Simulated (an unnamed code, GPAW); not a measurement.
# Work function of Te/Sr(100) at several levels, part 2 of 3

Aim: the work function of both faces of Te/Sr(100), and its spread over functionals and bases.

GPAW 26.7.0 and the unnamed code; unnamed-code plane waves; slab in vacuum with a dipole correction, relaxation (the session's first sound run).

So far, upper work function (eV): step 2 (relaxation) 3.55.

### Step 3. The slab's potential

With the geometry fixed, the planar mean of the potential gives the vacuum level on each side.

This step: GPAW, PAW setups; slab in vacuum (GPAW 26.7.0).

Input file run.py:

```python
import json
import numpy as np
from ase import Atoms
from gpaw import GPAW, PW

slab = Atoms(
    ['Sr', 'Sr', 'Sr', 'Sr', 'Te'],
    positions=[
        [2.14960, 2.14960, 7.00000],
        [0.00000, 0.00000, 10.04000],
        [2.14960, 2.14960, 12.99712],
        [0.00000, 0.00000, 15.98655],
        [2.14960, 2.14960, 16.54233]],
    cell=[[4.29921, 0.0, 0.0], [0.0, 4.29921, 0.0], [0.0, 0.0, 24.8474]],
    pbc=[True, True, False])

slab.calc = GPAW(mode=PW(400), xc='PBE', kpts={'size': (7, 7, 1), 'gamma': True},
                 occupations={'name': 'fermi-dirac', 'width': 0.1}, nbands='140%',
                 convergence={'density': 1e-05}, maxiter=200,
                 poissonsolver={'dipolelayer': 'xy'},
                 symmetry={'tolerance': 1e-3}, txt='slab.txt')
result = {}
energy = slab.get_potential_energy()
fermi = slab.calc.get_fermi_level()
v = slab.calc.get_electrostatic_potential().mean((0, 1)) - fermi
n = slab.calc.get_pseudo_density().mean((0, 1))
L = slab.cell[2, 2]
z = np.arange(len(v)) * L / len(v)
low, high = slab.positions[:, 2].min(), slab.positions[:, 2].max()
below, above = np.interp([low - 4.8, high + 4.8], z, v)
slopes = [np.interp(x, z, np.gradient(v, z)) for x in (low - 4.8, high + 4.8)]
eps = np.array([[slab.calc.get_eigenvalues(k, s) for k in range(len(slab.calc.get_ibz_k_points()))]
                for s in range(slab.calc.get_number_of_spins())]) - fermi
top, bottom = eps[eps < 0].max(), eps[eps > 0].min()
dipole = slab.get_dipole_moment()[2]
print(f'energy {energy:.4f} eV, Fermi level {fermi:.4f} eV, dipole {dipole:.5f} e A')
print(f'potential 4.8 A off the faces, from the Fermi level: lower {below:.4f} eV, upper {above:.4f} eV')
print(f'slope of the potential there: lower {slopes[0]:.5f}, upper {slopes[1]:.5f} eV/A')
print(f'nearest levels on the mesh: {top:.4f} and {bottom:.4f} eV')
print('magnetic moment', round(slab.get_magnetic_moment(), 3))
result.update(energy=energy, fermi=fermi, dipole=dipole, below=below, above=above, slopes=slopes, edges=[top, bottom],
              z=z.tolist(), v=v.tolist(), n=n.tolist(), positions=slab.positions.tolist(),
              forces=slab.get_forces(apply_constraint=False).tolist(), moments=slab.get_magnetic_moments().tolist())
json.dump(result, open('result.json', 'w'))
```

The run is started by

```console
$ OMP_NUM_THREADS=1 OPENBLAS_NUM_THREADS=1 python run.py
```

The log of the run:

```text
energy -12.0059 eV, Fermi level 0.7391 eV, dipole -0.10080 e A
potential 4.8 A off the faces, from the Fermi level: lower 2.5583 eV, upper 3.5452 eV
slope of the potential there: lower -0.00782, upper 0.00069 eV/A
nearest levels on the mesh: -0.0142 and 0.0761 eV
magnetic moment 0.0
```

Numbers from this step:

| Quantity | Value |
| --- | --- |
| dipole along the normal | -0.1008 e·Å |
| levels nearest the Fermi level on the mesh | -0.01419, 0.07607 eV from the Fermi level |
| upper work function | 3.545 eV |
| lower work function | 2.558 eV |

The electrostatic potential energy of an electron (without an applied field's), less the Fermi level, planar mean oscillates, so the rows of the table below give means over windows of 1 Å about each position, cut where the curve ends. Its maxima inside the range that stand out by 2 % of the span (Å: eV): 8.5: 0.839, 11.5: 0.624, 14.5: 0.445. Its minima: 7.0: -10.7, 10.0: -10.3, 13.0: -10.3, 16.4: -19.0.

The electrostatic potential energy of an electron (without an applied field's), less the Fermi level, planar mean by z; means over each step:

| z (Å) | electrostatic potential energy of an electron (without an applied field's), less the Fermi level, planar mean (eV) |
| --- | --- |
| 0 | 2.75 |
| 1 | 2.56 |
| 2 | 2.56 |
| 3 | 2.54 |
| 4 | 2.43 |
| 5 | 1.81 |
| 6 | -1.28 |
| 7 | -8.63 |
| 8 | -1.07 |
| 9 | -0.667 |
| 10 | -8.16 |
| 11 | -1.28 |
| 12 | -1.03 |
| 13 | -8.24 |
| 14 | -1.24 |
| 15 | -1.47 |
| 16 | -14.9 |
| 17 | -8.29 |
| 18 | 2.30 |
| 19 | 3.45 |
| 20 | 3.54 |
| 21 | 3.54 |
| 22 | 3.55 |
| 23 | 3.55 |
| 24 | 3.54 |

Table of pseudo valence density, planar mean by z:

| z (Å) | pseudo valence density, planar mean (e/Å³) |
| --- | --- |
| 2.0 | 5.7e-5 |
| 2.5 | 1.4e-4 |
| 3.0 | 3.7e-4 |
| 3.5 | 8.8e-4 |
| 4.0 | 0.00211 |
| 4.5 | 0.00469 |
| 5.0 | 0.00959 |
| 5.5 | 0.0200 |
| 6.0 | 0.0628 |
| 6.5 | 0.230 |
| 7.0 | 0.414 |
| 7.5 | 0.233 |
| 8.0 | 0.0787 |
| 8.5 | 0.0462 |
| 9.0 | 0.0730 |
| 9.5 | 0.215 |
| 10.0 | 0.410 |
| 10.5 | 0.252 |
| 11.0 | 0.0841 |
| 11.5 | 0.0474 |
| 12.0 | 0.0770 |
| 12.5 | 0.237 |
| 13.0 | 0.417 |
| 13.5 | 0.233 |
| 14.0 | 0.0742 |
| 14.5 | 0.0441 |
| 15.0 | 0.101 |
| 15.5 | 0.323 |
| 16.0 | 0.586 |
| 16.5 | 0.299 |
| 17.0 | 0.236 |
| 17.5 | 0.117 |
| 18.0 | 0.0356 |
| 18.5 | 0.0101 |
| 19.0 | 0.00272 |
| 19.5 | 7.3e-4 |
| 20.0 | 2.0e-4 |
| 20.5 | 5.5e-5 |

Force by atom:

| atom | x (eV/Å) | y (eV/Å) | z (eV/Å) | size |
| --- | --- | --- | --- | --- |
| Sr1 | 0.0000 | 0.0000 | 0.0858 | 0.0858 |
| Sr2 | 0.0000 | 0.0000 | -0.0936 | 0.0936 |
| Sr3 | 0.0000 | 0.0000 | -0.0060 | 0.0060 |
| Sr4 | 0.0000 | 0.0000 | 0.0013 | 0.0013 |
| Te5 | 0.0000 | 0.0000 | 0.0141 | 0.0141 |

The potential is flat to 0.008 eV/Å where it is read, so the vacuum is wide enough. The geometry is the other program's minimum; here the largest force on a free atom is 0.014 eV/Å.

### Step 4. Self-consistent run: xc = "vdW-DF2"

The same geometry under vdW-DF2, to see how far the functional moves the levels against the vacuum (the van der Waals functionals take revPBE setups).

run.py, as its differences from that of step 3:

```diff
@@ -16,3 +16,3 @@
 
-slab.calc = GPAW(mode=PW(400), xc='PBE', kpts={'size': (7, 7, 1), 'gamma': True},
+slab.calc = GPAW(mode=PW(400), xc='vdW-DF2', kpts={'size': (7, 7, 1), 'gamma': True},
                  occupations={'name': 'fermi-dirac', 'width': 0.1}, nbands='140%',
```

The log of the run:

```text
energy -412.8957 eV, Fermi level 0.5806 eV, dipole -0.11855 e A
potential 4.8 A off the faces, from the Fermi level: lower 2.7849 eV, upper 3.9471 eV
slope of the potential there: lower -0.01265, upper 0.00167 eV/A
nearest levels on the mesh: -0.0203 and 0.0922 eV
magnetic moment 0.0
```

Numbers from this step:

| Quantity | Value |
| --- | --- |
| dipole along the normal | -0.1186 e·Å |
| levels nearest the Fermi level on the mesh | -0.02034, 0.09216 eV from the Fermi level |
| upper work function | 3.947 eV |
| lower work function | 2.785 eV |

The electrostatic potential energy of an electron (without an applied field's), less the Fermi level, planar mean oscillates, so the rows of the table below give means over windows of 1 Å about each position, cut where the curve ends. Its maxima inside the range that stand out by 2 % of the span (Å: eV): 8.6: 0.803, 11.5: 0.625, 14.5: 0.341. Its minima: 7.0: -10.7, 10.0: -10.3, 13.0: -10.3, 16.4: -19.0.

Electrostatic potential energy of an electron (without an applied field's), less the Fermi level, planar mean against z; means over each step:

z (Å), electrostatic potential energy of an electron (without an applied field's), less the Fermi level, planar mean (eV) and a bar from the least value:
```
        0        3.0 #############################
        1        2.8 ############################
        2        2.8 ############################
        3        2.8 ############################
        4        2.6 ############################
        5        2.0 ###########################
        6       -1.2 ######################
        7       -8.6 ##########
        8       -1.1 ######################
        9       -0.7 #######################
       10       -8.2 ###########
       11       -1.3 ######################
       12       -1.0 ######################
       13       -8.2 ###########
       14       -1.3 ######################
       15       -1.6 #####################
       16      -14.9 
       17       -8.2 ###########
       18        2.6 ############################
       19        3.8 ##############################
       20        3.9 ##############################
       21        3.9 ##############################
       22        3.9 ##############################
       23        3.9 ##############################
       24        3.9 ##############################
```

The pseudo valence density, planar mean oscillates, so the rows of the table below give means over windows of 2.9 Å about each position, cut where the curve ends. Its maxima inside the range that stand out by 2 % of the span (Å: e/Å³): 7.0: 0.419, 9.9: 0.410, 13.0: 0.423, 15.9: 0.596. Its minima: 8.5: 0.0453, 11.6: 0.0464, 14.5: 0.0422.

Table of pseudo valence density, planar mean by z; means over each step:

| z (Å) | pseudo valence density, planar mean (e/Å³) |
| --- | --- |
| 1.45 | 8.1e-5 |
| 4.35 | 0.00741 |
| 7.25 | 0.182 |
| 10.15 | 0.185 |
| 13.05 | 0.185 |
| 15.95 | 0.277 |
| 18.85 | 0.0216 |
| 21.75 | 1.9e-5 |

Force by atom:

| atom | x (eV/Å) | y (eV/Å) | z (eV/Å) | size |
| --- | --- | --- | --- | --- |
| Sr1 | 0.000 | 0.000 | 0.068 | 0.068 |
| Sr2 | 0.000 | 0.000 | -0.068 | 0.068 |
| Sr3 | 0.000 | 0.000 | -0.116 | 0.116 |
| Sr4 | 0.000 | 0.000 | -0.066 | 0.066 |
| Te5 | 0.000 | 0.000 | 0.182 | 0.182 |

The upper face's work function is 3.947 eV, against 3.545 eV in the first plane-wave PBE run at this geometry.

### Step 5. OptPBE vdW: xc = "optPBE-vdW"

The same geometry under optPBE-vdW, to see how far the functional moves the levels against the vacuum (the van der Waals functionals take revPBE setups).

run.py, as its differences from that of step 4:

```diff
@@ -16,3 +16,3 @@
 
-slab.calc = GPAW(mode=PW(400), xc='vdW-DF2', kpts={'size': (7, 7, 1), 'gamma': True},
+slab.calc = GPAW(mode=PW(400), xc='optPBE-vdW', kpts={'size': (7, 7, 1), 'gamma': True},
                  occupations={'name': 'fermi-dirac', 'width': 0.1}, nbands='140%',
```

The log of the run:

```text
energy -77.9937 eV, Fermi level 0.6380 eV, dipole -0.10992 e A
potential 4.8 A off the faces, from the Fermi level: lower 2.6888 eV, upper 3.7674 eV
slope of the potential there: lower -0.01289, upper 0.00104 eV/A
nearest levels on the mesh: -0.0204 and 0.0784 eV
magnetic moment 0.0
```

Numbers from this step:

```yaml
dipole_along_the_normal: -0.1099 e·Å
levels_nearest_the_fermi_level_on_the_mesh: -0.02041, 0.07840 eV from the Fermi level
upper_work_function: 3.767 eV
lower_work_function: 2.689 eV
```

The upper face's work function is 3.767 eV, against 3.545 eV in the first plane-wave PBE run at this geometry.

### Step 6. Self-consistent run: xc = "LDA"

The same geometry under LDA, to see how far the functional moves the levels against the vacuum.

run.py, as its differences from that of step 5:

```diff
@@ -16,3 +16,3 @@
 
-slab.calc = GPAW(mode=PW(400), xc='optPBE-vdW', kpts={'size': (7, 7, 1), 'gamma': True},
+slab.calc = GPAW(mode=PW(400), xc='LDA', kpts={'size': (7, 7, 1), 'gamma': True},
                  occupations={'name': 'fermi-dirac', 'width': 0.1}, nbands='140%',
```

The log of the run:

```text
energy -13.6730 eV, Fermi level 0.5213 eV, dipole -0.11472 e A
potential 4.8 A off the faces, from the Fermi level: lower 2.6914 eV, upper 3.8141 eV
slope of the potential there: lower -0.00704, upper 0.00062 eV/A
nearest levels on the mesh: -0.0043 and 0.0888 eV
magnetic moment 0.0
```

This step gave:

```yaml
dipole_along_the_normal: -0.1147 e·Å
levels_nearest_the_fermi_level_on_the_mesh: -0.004326, 0.08881 eV from the Fermi level
upper_work_function: 3.814 eV
lower_work_function: 2.691 eV
```

The electrostatic potential energy of an electron (without an applied field's), less the Fermi level, planar mean oscillates, so the rows of the table below give means over windows of 1 Å about each position, cut where the curve ends. Its maxima inside the range that stand out by 2 % of the span (Å: eV): 8.5: 1.05, 11.5: 0.849, 14.5: 0.719. Its minima: 7.0: -10.5, 10.0: -10.1, 13.0: -10.1, 16.4: -18.7.

Table of electrostatic potential energy of an electron (without an applied field's), less the Fermi level, planar mean by z; means over each step:

| z (Å) | electrostatic potential energy of an electron (without an applied field's), less the Fermi level, planar mean (eV) |
| --- | --- |
| 0 | 2.90 |
| 1 | 2.69 |
| 2 | 2.69 |
| 3 | 2.68 |
| 4 | 2.57 |
| 5 | 1.96 |
| 6 | -1.11 |
| 7 | -8.45 |
| 8 | -0.871 |
| 9 | -0.465 |
| 10 | -7.97 |
| 11 | -1.06 |
| 12 | -0.821 |
| 13 | -8.05 |
| 14 | -0.998 |
| 15 | -1.19 |
| 16 | -14.6 |
| 17 | -8.00 |
| 18 | 2.57 |
| 19 | 3.72 |
| 20 | 3.81 |
| 21 | 3.81 |
| 22 | 3.81 |
| 23 | 3.81 |
| 24 | 3.81 |

The upper face's work function is 3.814 eV, against 3.545 eV in the first plane-wave PBE run at this geometry.

### Step 7. Real-space grid: mode = "fd"

A real-space grid is a second complete basis, so it checks the plane-wave result.

run.py, as its differences from that of step 6:

```diff
@@ -3,3 +3,3 @@
 from ase import Atoms
-from gpaw import GPAW, PW
+from gpaw import GPAW
 
@@ -16,3 +16,3 @@
 
-slab.calc = GPAW(mode=PW(400), xc='LDA', kpts={'size': (7, 7, 1), 'gamma': True},
+slab.calc = GPAW(mode='fd', h=0.18, xc='PBE', kpts={'size': (7, 7, 1), 'gamma': True},
                  occupations={'name': 'fermi-dirac', 'width': 0.1}, nbands='140%',
```

The log of the run:

```text
energy -12.0869 eV, Fermi level -3.0513 eV, dipole -0.10090 e A
potential 4.8 A off the faces, from the Fermi level: lower 2.5545 eV, upper 3.5451 eV
slope of the potential there: lower -0.00685, upper 0.00044 eV/A
nearest levels on the mesh: -0.0142 and 0.0760 eV
magnetic moment 0.0
```

This step gave:

* dipole along the normal: -0.1009 e·Å
* levels nearest the Fermi level on the mesh: -0.01423, 0.07598 eV from the Fermi level
* upper work function: 3.545 eV
* lower work function: 2.554 eV

The electrostatic potential energy of an electron (without an applied field's), less the Fermi level, planar mean oscillates, so the rows of the table below give means over windows of 1 Å about each position, cut where the curve ends. Its maxima inside the range that stand out by 2 % of the span (Å: eV): 8.5: 0.848, 11.5: 0.626, 14.6: 0.441. Its minima: 7.0: -10.8, 10.0: -10.3, 13.0: -10.3, 16.3: -19.0.

The electrostatic potential energy of an electron (without an applied field's), less the Fermi level, planar mean by z; means over each step:

| z (Å) | electrostatic potential energy of an electron (without an applied field's), less the Fermi level, planar mean (eV) |
| --- | --- |
| 0 | 2.60 |
| 1 | 2.56 |
| 2 | 2.56 |
| 3 | 2.54 |
| 4 | 2.43 |
| 5 | 1.81 |
| 6 | -1.27 |
| 7 | -8.64 |
| 8 | -1.06 |
| 9 | -0.654 |
| 10 | -8.19 |
| 11 | -1.27 |
| 12 | -1.02 |
| 13 | -8.27 |
| 14 | -1.23 |
| 15 | -1.46 |
| 16 | -14.9 |
| 17 | -8.27 |
| 18 | 2.29 |
| 19 | 3.45 |
| 20 | 3.54 |
| 21 | 3.54 |
| 22 | 3.55 |
| 23 | 3.55 |
| 24 | 3.55 |

The upper face's work function is 3.545 eV, against 3.545 eV in the first plane-wave PBE run at this geometry.

### Step 8. Atomic orbitals: mode = "lcao"

Atom-centred orbitals end a few angstrom from the surface, which tests how much the density's tail matters.

run.py, as its differences from that of step 7:

```diff
@@ -16,4 +16,4 @@
 
-slab.calc = GPAW(mode='fd', h=0.18, xc='PBE', kpts={'size': (7, 7, 1), 'gamma': True},
-                 occupations={'name': 'fermi-dirac', 'width': 0.1}, nbands='140%',
+slab.calc = GPAW(mode='lcao', basis='dzp', h=0.18, xc='PBE', kpts={'size': (7, 7, 1), 'gamma': True},
+                 occupations={'name': 'fermi-dirac', 'width': 0.1}, nbands='120%',
                  convergence={'density': 1e-05}, maxiter=200,
```

The log of the run:

```text
energy -11.2691 eV, Fermi level -3.0721 eV, dipole -0.11051 e A
potential 4.8 A off the faces, from the Fermi level: lower 2.5301 eV, upper 3.6130 eV
slope of the potential there: lower -0.00339, upper 0.00023 eV/A
nearest levels on the mesh: -0.0160 and 0.0787 eV
magnetic moment 0.0
```

This step gave:

```
dipole along the normal                    : -0.1105 e·Å
levels nearest the Fermi level on the mesh : -0.01598, 0.07866 eV from the Fermi level
upper work function                        : 3.613 eV
lower work function                        : 2.530 eV
```

Electrostatic potential energy of an electron (without an applied field's), less the Fermi level, planar mean against z:

| z (Å) | electrostatic potential energy of an electron (without an applied field's), less the Fermi level, planar mean (eV) |
| --- | --- |
| 0.0 | 3.07 |
| 0.5 | 2.53 |
| 1.0 | 2.53 |
| 1.5 | 2.53 |
| 2.0 | 2.53 |
| 2.5 | 2.53 |
| 3.0 | 2.52 |
| 3.5 | 2.50 |
| 4.0 | 2.43 |
| 4.5 | 2.26 |
| 5.0 | 1.87 |
| 5.5 | 1.04 |
| 6.0 | -0.794 |
| 6.5 | -5.54 |
| 7.0 | -10.7 |
| 7.5 | -5.31 |
| 8.0 | -0.482 |
| 8.5 | 0.824 |
| 9.0 | -0.111 |
| 9.5 | -4.40 |
| 10.0 | -10.2 |
| 10.5 | -5.60 |
| 11.0 | -0.647 |
| 11.5 | 0.601 |
| 12.0 | -0.441 |
| 12.5 | -5.04 |
| 13.0 | -10.3 |
| 13.5 | -5.13 |
| 14.0 | -0.669 |
| 14.5 | 0.432 |
| 15.0 | -0.722 |
| 15.5 | -6.53 |
| 16.0 | -16.5 |
| 16.5 | -18.3 |
| 17.0 | -7.72 |
| 17.5 | 0.123 |
| 18.0 | 2.67 |
| 18.5 | 3.37 |
| 19.0 | 3.55 |
| 19.5 | 3.60 |
| 20.0 | 3.61 |
| 20.5 | 3.61 |
| 21.0 | 3.61 |
| 21.5 | 3.61 |
| 22.0 | 3.61 |
| 22.5 | 3.61 |
| 23.0 | 3.61 |
| 23.5 | 3.61 |
| 24.0 | 3.61 |
| 24.5 | 3.61 |

The upper face's work function is 3.613 eV, against 3.545 eV in the first plane-wave PBE run at this geometry.

### Step 9. The ladder

Results by setting:

| no. | run | upper work function (eV) | lower work function (eV) |
| --- | --- | --- | --- |
| 1 | pw | 3.545 | 2.558 |
| 2 | vdW DF2 | 3.947 | 2.785 |
| 3 | optPBE vdW | 3.767 | 2.689 |
| 4 | LDA | 3.814 | 2.691 |
| 5 | fd | 3.545 | 2.554 |
| 6 | lcao | 3.613 | 2.530 |

(Continued in part 3 of 3.)

[Logs are printed without paths, hosts, clocks, repeated set-up lines and the standing remarks that a program may print on its own settings, such as how far it seeks lower states.]

[Hosts, paths, dates, database ids (printed as entryN), source tags and the programs' standing remarks are cut or masked in the printed files.]
